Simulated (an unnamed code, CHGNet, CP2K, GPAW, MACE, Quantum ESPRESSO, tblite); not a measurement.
**A faulty CP2K run on Ge(111) slab, H on both faces (54 atoms)**

Program: CP2K 2026.2, a calculation on a cell of 36 Ge and 18 H, with vacuum.

input.inp

```
&GLOBAL
  PROJECT cell
  RUN_TYPE ENERGY_FORCE
  PRINT_LEVEL LOW
&END GLOBAL
&FORCE_EVAL
  METHOD QS
  &DFT
    BASIS_SET_FILE_NAME BASIS_MOLOPT
    POTENTIAL_FILE_NAME GTH_POTENTIALS
    &MGRID
      CUTOFF 450
      REL_CUTOFF 50
    &END MGRID
    &QS
      EPS_DEFAULT 1.0E-12
    &END QS
    &SCF
      SCF_GUESS ATOMIC
      EPS_SCF 1.0E-06
      MAX_SCF 25
      &OT
        MINIMIZER CG
        PRECONDITIONER FULL_ALL
        ENERGY_GAP 0.001
      &END OT
      &OUTER_SCF
        EPS_SCF 1.0E-06
        MAX_SCF 2
      &END OUTER_SCF
      &PRINT
        &RESTART OFF
        &END RESTART
      &END PRINT
    &END SCF
    &XC
      &XC_FUNCTIONAL B3-LYP
      &END XC_FUNCTIONAL
    &END XC
    &PRINT
      &MULLIKEN ON
      &END MULLIKEN
      &HIRSHFELD ON
        SHAPE_FUNCTION DENSITY
      &END HIRSHFELD
      &MO_CUBES
        NHOMO 1
        NLUMO 4
        WRITE_CUBE F
      &END MO_CUBES
    &END PRINT
  &END DFT
  &SUBSYS
    &CELL
      A 12.00243 0.00000 0.00000
      B -6.00122 10.39441 0.00000
      C 0.00000 0.00000 19.14331
    &END CELL
    &COORD
      Ge -0.02875 9.23845 8.30207
      Ge 8.02044 0.03378 7.53117
      Ge -2.01551 8.09423 11.66268
      Ge 0.04813 9.21090 10.77558
      Ge 1.97824 5.76557 8.38841
      Ge 4.02963 6.94066 7.54802
      Ge 0.02148 4.58872 11.60984
      Ge 2.01070 5.83968 10.81061
      Ge 3.99470 9.26069 8.35337
      Ge -5.98952 10.38620 7.49518
[... 40 atom lines left out ...]
      H -0.03631 6.90948 5.99147
      H 8.02344 4.59734 13.17711
      H 1.99408 3.51144 5.97769
      H 9.98992 1.14099 13.12944
    &END COORD
    &KIND Ge
      BASIS_SET DZVP-MOLOPT-SR-GTH-q4
      POTENTIAL GTH-PBE-q4
    &END KIND
    &KIND H
      BASIS_SET DZVP-MOLOPT-SR-GTH-q1
      POTENTIAL GTH-PBE-q1
    &END KIND
  &END SUBSYS
  &PRINT
    &FORCES ON
    &END FORCES
  &END PRINT
&END FORCE_EVAL
```

Started as:

```
OMP_NUM_THREADS=2 cp2k.psmp -i input.inp > output.txt
```

The program printed:

```text
*   ___                                                                       *
 *  /   \                                                                      *
 * [ABORT]                                                                     *
 *  \___/                  invalid value for enumeration:B3-LYP                *
 *    |                                                                        *
 *  O/|                                                                        *
 * /| |                                                                        *
```

It took 0.61 s on 2 threads of Arm Neoverse V2, shared host; peak memory 0.16 GiB.

Banners, paths, timers and routine set-up lines are dropped from the logs unmarked, and long logs keep their key lines alone; longer cuts are marked.

**Question.** Which part of the input is at fault, and how is it mended?

An unknown functional: functional b3-lyp. The sound run has functional pbe.

The program stopped at the start.

[Also dropped from logs without a mark: logging warnings of Python, and SIESTA's first energy breakdown and zero terms.]

[Logs are printed without paths, hosts, clocks, repeated set-up lines and the standing remarks that a program may print on its own settings, such as how far it seeks lower states.]

[Hosts, paths, dates, database ids (printed as entryN), source tags and the programs' standing remarks are cut or masked in the printed files.]

[This study's Quantum ESPRESSO runs used version 7.5.]
